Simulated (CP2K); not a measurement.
## Core excitations of ethylamine

Wanted: line positions and strengths at the N K and C K edges of ethylamine.

Calculated with CP2K 2026.2; linear-response TDDFT with core-valence separation, all-electron GAPW.

## (1) Starting point

Bond lengths: C1–C2 1.519 Å, C2–N3 1.457 Å, C1–H4 1.095 Å, C1–H5 1.095 Å, C1–H6 1.095 Å, C2–H7 1.095 Å, C2–H8 1.095 Å, N3–H9 1.019 Å, N3–H10 1.019 Å. Angles: C1–C2–N3 110.4°, C1–C2–H7 109.8°, C1–C2–H8 109.7°, N3–C2–H7 109.7°, N3–C2–H8 109.3°, H7–C2–H8 107.8°, C2–C1–H4 110.2°, C2–C1–H5 111.2°, C2–C1–H6 111.3°, H4–C1–H5 107.9°, H4–C1–H6 107.9°, H5–C1–H6 108.2°, C2–N3–H9 109.4°, C2–N3–H10 109.7°.

## (2) Relaxing the start structure

The start structure is a rough guess, built from the bonding pattern.

The input, run.inp:

```
&GLOBAL
  PROJECT mol
  RUN_TYPE GEO_OPT
  PRINT_LEVEL LOW
  PREFERRED_DIAG_LIBRARY SCALAPACK
&END GLOBAL
&MOTION
  &GEO_OPT
    OPTIMIZER BFGS
    MAX_ITER 60
    MAX_FORCE 6.0E-4
    MAX_DR 6.0E-3
    RMS_DR 3.0E-3
  &END GEO_OPT
&END MOTION
&FORCE_EVAL
  &DFT
    BASIS_SET_FILE_NAME BASIS_MOLOPT_UZH
    POTENTIAL_FILE_NAME POTENTIAL_UZH
    CHARGE 0
    &MGRID
      CUTOFF 320
      REL_CUTOFF 40
    &END MGRID
    &SCF
      EPS_SCF 1.0E-6
      MAX_SCF 60
    &END SCF
    &XC
      &XC_FUNCTIONAL PBE
      &END XC_FUNCTIONAL
    &END XC
  &END DFT
  &SUBSYS
    &CELL
      ABC 12 12 12
      PERIODIC XYZ
    &END CELL
    &TOPOLOGY
      &CENTER_COORDINATES
      &END CENTER_COORDINATES
    &END TOPOLOGY
    &COORD
      C     1.045200    0.475100   -0.021800
      C    -0.088200   -0.523900   -0.175400
      N    -1.376300    0.145300   -0.051000
      H     2.010500   -0.030900   -0.124400
      H     0.991100    1.256600   -0.787400
      H     1.020000    0.956500    0.961700
      H    -0.002800   -1.303500    0.588800
      H    -0.024300   -1.007000   -1.155600
      H    -2.123200   -0.546100   -0.103800
      H    -1.451800    0.577800    0.868900
    &END COORD
    &KIND C
      BASIS_SET TZV2P-MOLOPT-PBE-GTH-q4
      POTENTIAL GTH-PBE-q4
    &END KIND
    &KIND N
      BASIS_SET TZV2P-MOLOPT-PBE-GTH-q5
      POTENTIAL GTH-PBE-q5
    &END KIND
    &KIND H
      BASIS_SET TZV2P-MOLOPT-PBE-GTH-q1
      POTENTIAL GTH-PBE-q1
    &END KIND
  &END SUBSYS
&END FORCE_EVAL
```

Started as:

```console
OMP_NUM_THREADS=2 cp2k.psmp -i run.inp -o run.out
```

Numbers of over 12 decimals in the logs are rounded to 6 here.

The log of the run:

```text
 [... set-up and first SCF ...]
    13 DIIS/Diag.  0.82E-06    0.9     0.00000049       -25.4897329741 -1.04E-12
  *** SCF run converged in    13 steps ***
  Electronic density on regular grids:        -19.9999999999        0.0000000001
  Core density on regular grids:               19.9999999986       -0.0000000014
  Total charge density on r-space grids:       -0.0000000013
  Total charge density g-space grids:          -0.0000000013
  Overlap energy of the core charge distribution:               1.57524e-06
[...]
Total charge density on r-space grids:       -0.0000000013
  Total charge density g-space grids:          -0.0000000013
  Overlap energy of the core charge distribution:               1.33827e-06
  Self energy of the core charge distribution:                -61.355066
  Core Hamiltonian energy:                                     19.231309
  Hartree energy:                                              25.191243
  Exchange-correlation energy:                                 -8.558301
  Total energy:                                               -25.490814
 ENERGY| Total FORCE_EVAL ( QS ) energy [hartree]            -25.490814
```

Elapsed: 63 s, on 2 threads of Arm Neoverse V2, shared host; peak memory 0.98 GiB.

The optimisation converged. Bond lengths (Å): C1–C2 1.525, C2–N3 1.475, C–H 1.098 to 1.108, N–H 1.022.

## (3) N K edge, PBEh(45%), aug-cc-pVDZ

One atom of each bonding pattern is excited: N3 (bonded to C and 2 H).

The input, run.inp:

```
&GLOBAL
  PROJECT mol
  RUN_TYPE ENERGY
  PRINT_LEVEL LOW
  PREFERRED_DIAG_LIBRARY SCALAPACK
&END GLOBAL
&FORCE_EVAL
  &DFT
    BASIS_SET_FILE_NAME EMSL_BASIS_SETS
    POTENTIAL_FILE_NAME POTENTIAL
    AUTO_BASIS RI_XAS MEDIUM
    CHARGE 0
    &MGRID
      CUTOFF 300
      REL_CUTOFF 50
      NGRIDS 5
    &END MGRID
    &QS
      METHOD GAPW
    &END QS
    &POISSON
      PERIODIC NONE
      PSOLVER WAVELET
    &END POISSON
    &SCF
      SCF_GUESS ATOMIC
      EPS_SCF 1.0E-07
      MAX_SCF 60
    &END SCF
    &XC
      &XC_FUNCTIONAL
        &HYB_GGA_XC_PBEH
          _BETA 0.45
        &END HYB_GGA_XC_PBEH
      &END XC_FUNCTIONAL
      &HF
        FRACTION 0.45
        &MEMORY
          MAX_MEMORY 3600
        &END MEMORY
      &END HF
    &END XC
    &XAS_TDP
      &DONOR_STATES
        DEFINE_EXCITED BY_INDEX
        ATOM_LIST 3
        STATE_TYPES 1s
        N_SEARCH 3
        LOCALIZE
      &END DONOR_STATES
      TAMM_DANCOFF T
      N_EXCITED 30
      GRID N 150 200
      &KERNEL
        RI_REGION 3
        &XC_FUNCTIONAL
          &HYB_GGA_XC_PBEH
            _BETA 0.45
          &END HYB_GGA_XC_PBEH
        &END XC_FUNCTIONAL
        &EXACT_EXCHANGE
          FRACTION 0.45
        &END EXACT_EXCHANGE
      &END KERNEL
    &END XAS_TDP
    &LOCALIZE
    &END LOCALIZE
  &END DFT
  &SUBSYS
    &CELL
      ABC 13 13 13
      PERIODIC NONE
    &END CELL
    &TOPOLOGY
      &CENTER_COORDINATES
      &END CENTER_COORDINATES
    &END TOPOLOGY
    &COORD
      C     1.053867    0.472627   -0.023068
      C    -0.085532   -0.531738   -0.159210
      N    -1.389565    0.148330   -0.052833
      H     2.028680   -0.024807   -0.120836
      H     0.980330    1.255304   -0.790063
      H     1.029642    0.962936    0.962353
      H     0.051903   -1.341431    0.584360
      H    -0.041926   -1.006220   -1.151893
      H    -2.152210   -0.529267   -0.112708
      H    -1.475189    0.594266    0.863898
    &END COORD
    &KIND C
      BASIS_SET aug-cc-pVDZ
      POTENTIAL ALL
    &END KIND
    &KIND N
      BASIS_SET aug-cc-pVDZ
      POTENTIAL ALL
    &END KIND
    &KIND H
      BASIS_SET aug-cc-pVDZ
      POTENTIAL ALL
    &END KIND
  &END SUBSYS
&END FORCE_EVAL
```

The log of the run:

```text
[banner, memory and clock lines left out]
 [... set-up lines ...]
 [... banner ...]
 TOTAL NUMBERS AND MAXIMUM NUMBERS
  Total number of            - Atomic kinds:                                   3
                             - Atoms:                                         10
                             - Shell sets:                                    59
                             - Shells:                                        62
                             - Primitive Cartesian functions:                100
                             - Cartesian basis functions:                    138
                             - Spherical basis functions:                    132
  Maximum angular momentum of the orbital basis functions:                     2
 SCF PARAMETERS         Density guess:                                    ATOMIC
                        max_scf:                                              60
                        max_scf_history:                                       0
                        max_diis:                                              4
                        eps_scf:                                        1.00E-07
                        eps_scf_history:                                0.00E+00
                        eps_diis:                                       1.00E-01
                        eps_eigval:                                     1.00E-05
                        level_shift [a.u.]:                             0.000000
                        Mixing method:                           DIRECT_P_MIXING
                        No outer SCF
 Extrapolation method: initial_guess
 Number of electrons:                                                         26
 Number of occupied orbitals:                                                 13
 Number of molecular orbitals:                                                13
 Number of orbital functions:                                                132
 Number of independent orbital functions:                                    132
 SCF WAVEFUNCTION OPTIMIZATION
  Step     Update method      Time    Convergence         Total energy    Change
     1 P_Mix/Diag. 0.40E+00    6.0     0.45161895      -135.6658911879 -1.36E+02
     2 P_Mix/Diag. 0.40E+00    2.1     0.29646136      -135.2879861947  3.78E-01
     3 P_Mix/Diag. 0.40E+00    2.1     0.18468058      -135.1410685321  1.47E-01
     4 P_Mix/Diag. 0.40E+00    2.0     0.11302510      -135.0843622699  5.67E-02
     5 P_Mix/Diag. 0.40E+00    2.0     0.06881804      -135.0620040209  2.24E-02
     6 DIIS/Diag.  0.36E-02    2.0     0.04297772      -135.0529015966  9.10E-03
     7 DIIS/Diag.  0.70E-03    2.0     0.00097466      -135.0456220951  7.28E-03
     8 DIIS/Diag.  0.36E-03    2.0     0.00010831      -135.0456228350 -7.40E-07
     9 DIIS/Diag.  0.10E-03    2.0     0.00014601      -135.0456229339 -9.89E-08
    10 DIIS/Diag.  0.66E-04    2.0     0.00009616      -135.0456229361 -2.18E-09
    11 DIIS/Diag.  0.10E-04    2.0     0.00000493      -135.0456229512 -1.51E-08
    12 DIIS/Diag.  0.47E-05    2.0     0.00000308      -135.0456229513 -1.13E-10
    13 DIIS/Diag.  0.76E-06    2.0     0.00000076      -135.0456229514 -2.79E-11
    14 DIIS/Diag.  0.32E-06    2.0     0.00000028      -135.0456229514 -1.11E-12
    15 DIIS/Diag.  0.78E-07    2.0     0.00000004      -135.0456229514 -3.98E-13
  *** SCF run converged in    15 steps ***
  Electronic density on regular grids:        -20.3404598020        5.6595401980
  Core density on regular grids:               26.0000000000       -0.0000000000
  Hard and soft densities (Lebedev):         -131.2559188239     -125.5963784953
  Total Rho_soft + Rho1_hard - Rho1_soft      -26.0000001306
  Total charge density (r-space):              -0.0000001306
  Total Rho_soft + Rho0_soft (g-space):        -0.0000001762
  Overlap energy of the core charge distribution:               3.6352e-06
  Self energy of the core charge distribution:               -115.898388
  Core Hamiltonian energy:                                    -18.526275
  Hartree energy:                                              44.074665
  Exchange-correlation energy:                                 -5.177426
  Hartree-Fock Exchange energy:                                -8.750965
  GAPW| Exc from hard and soft atomic rho1:                    -6.298782
  GAPW| local Eh = 1 center integrals:                        -24.468456
  Total energy:                                              -135.045623
  !===========================================================================!
  !                              XAS TDP                                      !
  !    Starting TDDFPT driven X-rays absorption spectroscopy calculations     !
  !===========================================================================!
  # Create and initialize the XAS_TDP environment
 LOCALIZE| The spread relative to a set of orbitals is computed
 LOCALIZE| Orbitals to be localized: Those with index between          1 and        3
 LOCALIZE| Spread defined by the Berry phase operator
 LOCALIZE| Optimal unitary transformation generated by Jacobi algorithm
  XAS_TDP| Reference calculation: Restricted Closed-Shell Kohn-Sham
  XAS_TDP| Tamm-Dancoff Approximation (TDA): On
  XAS_TDP| Transition Dipole Representation: VELOCITY
  XAS_TDP| EPS_PGF_XAS: 1.0E-05 (= EPS_PGF_ORB)
  XAS_TDP| EPS_FILTER: 1.0E-10
  XAS_TDP| Radial Grid(s) Info: Kind,  na,  nr
                                   N, 150, 200
  XAS_TDP| RI Region's Radius:  3.00 Ang
  XAS_TDP| XC Kernel Functional(s) used for the kernel:
 [... set-up lines ...]
  XAS_TDP| Exact Exchange Kernel: Yes
  EXACT_EXCHANGE| Scale: 0.450
  EXACT_EXCHANGE| Potential : Coulomb
  EXACT_EXCHANGE| EPS_SCREENING: 1.0E-08
  XAS_TDP| Overlap matrix occupation:  1.00
  # Localizing core orbitals for better identification
    Spread Functional     sum_in -w_i ln(|z_in|^2)    sum_in w_i(1-|z_in|^2)
                          sum_in w_i(1-|z_in|^2)/n
    Initial Spread (Berry) :                 0.2680666489        0.2678000949
                                             0.0892666983
    Localization by iterative Jacobi rotation
    Localization  for spin   1 converged in      1 iterations
    Spread Functional     sum_in -w_i ln(|z_in|^2)    sum_in w_i(1-|z_in|^2)
                          sum_in w_i(1-|z_in|^2)/n
    Total Spread (Berry) :                   0.2676942016        0.2674284471
                                             0.0891428157
  # Diagonalize localized MOs wrt the KS matrix in the subspace of each excited
    atom for better donor state identification.
  # Assign the relevant subset of the    3  lowest energy MOs to excited atoms
                    Associated    Associated        Distance to   MO spread (Ang^2)
  Spin  MO index    atom index     atom kind    MO center (Ang)   -w_i ln(|z_ij|^2)
     1         1             3             N          1.441E-04           1.985E-02
  # Integrating the xc kernel on the atomic grids ...
      Excited atom, natoms in RI_REGION:
                 3                    9
  # Computing the RI 3-center Coulomb integrals ...
  # Computing the RI 3-center Exchange integrals for batch    1(/   1) of 1 atoms of kind: N
  # Start of calculations for donor state of type 1s for atom   3 of kind N
    The following localized MO(s) have been associated with the donor state(s)
    based on the overlap with the components of a minimal STO basis:
                                             Spin   MO index     overlap(sum)
                                                1          1          0.99558
    The next best overlap for spin 1 is 0.00000 for MO with index    1
    Mulliken population analysis retricted to the associated MO(s) yields:
                                                  Spin  MO index     charge
                                                     1         1      0.996
    Calculations done:
    First singlet XAS excitation energy (eV):                397.357409
  !===========================================================================!
  !     End of TDDFPT driven X-rays absorption spectroscopy calculations      !
  !===========================================================================!
 ENERGY| Total FORCE_EVAL ( QS ) energy [hartree]           -135.045623
```

The job ended after 39 s (2 threads; peak memory 1.4 GiB; 66 s of CPU time).

132 basis functions. The leading line of an atom is its first one with 35 % of the strongest within 2.5 eV of its lowest line over the strength cut. The first lines with a strength over 0.0015, states within 0.01 eV together:

| atom | energy (eV) | states | strength, one atom |
| --- | --- | --- | --- |
| N3 (bonded to C and 2 H) | 397.36 | 1 | 0.0097 |
|  | 398.24 | 1 | 0.0221 |
|  | 398.82 | 1 | 0.0025 |
|  | 399.09 | 1 | 0.0018 |
|  | 399.56 | 1 | 0.0045 |
|  | 400.05 | 1 | 0.0050 |
|  | 400.18 | 1 | 0.0081 |

On this uncorrected scale the thresholds (GW2X ionisation energy less its shift, from the run below) lie at N3 399.9 eV; lines above them are discretised continuum.

Broadened with Gaussians of full width 0.5 eV, alike atoms added (oscillator strength per eV; rows of zeros left out):

| E (eV) | sum |
| --- | --- |
| 397.00 | 0.004 |
| 397.25 | 0.016 |
| 397.50 | 0.015 |
| 397.75 | 0.006 |
| 398.00 | 0.022 |
| 398.25 | 0.042 |
| 398.50 | 0.022 |
| 398.75 | 0.008 |
| 399.00 | 0.007 |
| 399.25 | 0.006 |
| 399.50 | 0.009 |
| 399.75 | 0.012 |
| 400.00 | 0.026 |
| 400.25 | 0.035 |
| 400.50 | 0.036 |
| 400.75 | 0.049 |
| 401.00 | 0.044 |
| 401.25 | 0.020 |
| 401.50 | 0.007 |
| 401.75 | 0.015 |
| 402.00 | 0.032 |
| 402.25 | 0.032 |
| 402.50 | 0.016 |
| 402.75 | 0.010 |
| 403.00 | 0.007 |
| 403.25 | 0.002 |
| 403.50 | 0.002 |
| 403.75 | 0.002 |
| 404.00 | 0.001 |
| 404.25 | 0.003 |
| 404.50 | 0.006 |
| 404.75 | 0.004 |
| 405.00 | 0.002 |
| 405.25 | 0.001 |
| 405.75 | 0.003 |
| 406.00 | 0.009 |
| 406.25 | 0.008 |
| 406.50 | 0.005 |
| 406.75 | 0.014 |
| 407.00 | 0.018 |
| 407.25 | 0.013 |

## (4) GW2X correction, N K edge

Changed: GW2X switched on. The orbitals of the earlier run with this functional and basis are copied in, so most of the SCF is skipped.

run.inp, as its differences from that of step 3:

```diff
@@ -25,3 +25,3 @@
     &SCF
-      SCF_GUESS ATOMIC
+      SCF_GUESS RESTART
       EPS_SCF 1.0E-07
@@ -64,2 +64,4 @@
       &END KERNEL
+      &GW2X
+      &END GW2X
     &END XAS_TDP
```

The log of the run:

```text
 [... SCF ...]
 Total energy:                                              -135.045623
 [...]
  # Start of calculations for donor state of type 1s for atom   3 of kind N
    The following localized MO(s) have been associated with the donor state(s)
    based on the overlap with the components of a minimal STO basis:
                                             Spin   MO index     overlap(sum)
                                                1          1          0.99558
    The next best overlap for spin 1 is 0.00000 for MO with index    1
    Mulliken population analysis retricted to the associated MO(s) yields:
                                                  Spin  MO index     charge
                                                     1         1      0.996
    - GW2X correction for donor MO with spin  1 and MO index    1:
                             iteration                convergence (eV)
                                     1                       14.334304
                                     2                        2.779528
                                     3                        0.041997
                                     4                        0.000008
      Final GW2X shift for this donor MO (eV):   5.614472
    Calculations done:
    First singlet XAS excitation energy (eV):                402.971882
    Ionization potentials for XPS (GW2X):                    405.468791
  !===========================================================================!
  !     End of TDDFPT driven X-rays absorption spectroscopy calculations      !
  !===========================================================================!
 ENERGY| Total FORCE_EVAL ( QS ) energy [hartree]           -134.265040
```

Run time: 12 s. Hardware: 2 threads; peak memory 1.4 GiB.

The closing ENERGY line (-134.265 Ha) differs from the SCF total energy (-135.046 Ha); it is printed after the GW2X step and isn't used here.

Against PBEh(45%) in aug-cc-pVDZ, the leading line moves by +5.61 eV, to 402.97 eV.

```
atom  GW2X shift (eV)  core ionisation energy (eV)  leading line (eV)  term value (eV)
  N3             5.61                       405.47             402.97             2.50
```

(Part 1 of 2 ends here.)

[Banner, clock and machine lines of the logs are left out without a mark of their own.]

[Logs are printed without paths, hosts, clocks, repeated set-up lines and the standing remarks that a program may print on its own settings, such as how far it seeks lower states.]

[Hosts, paths, dates, database ids (printed as entryN), source tags and the programs' standing remarks are cut or masked in the printed files.]
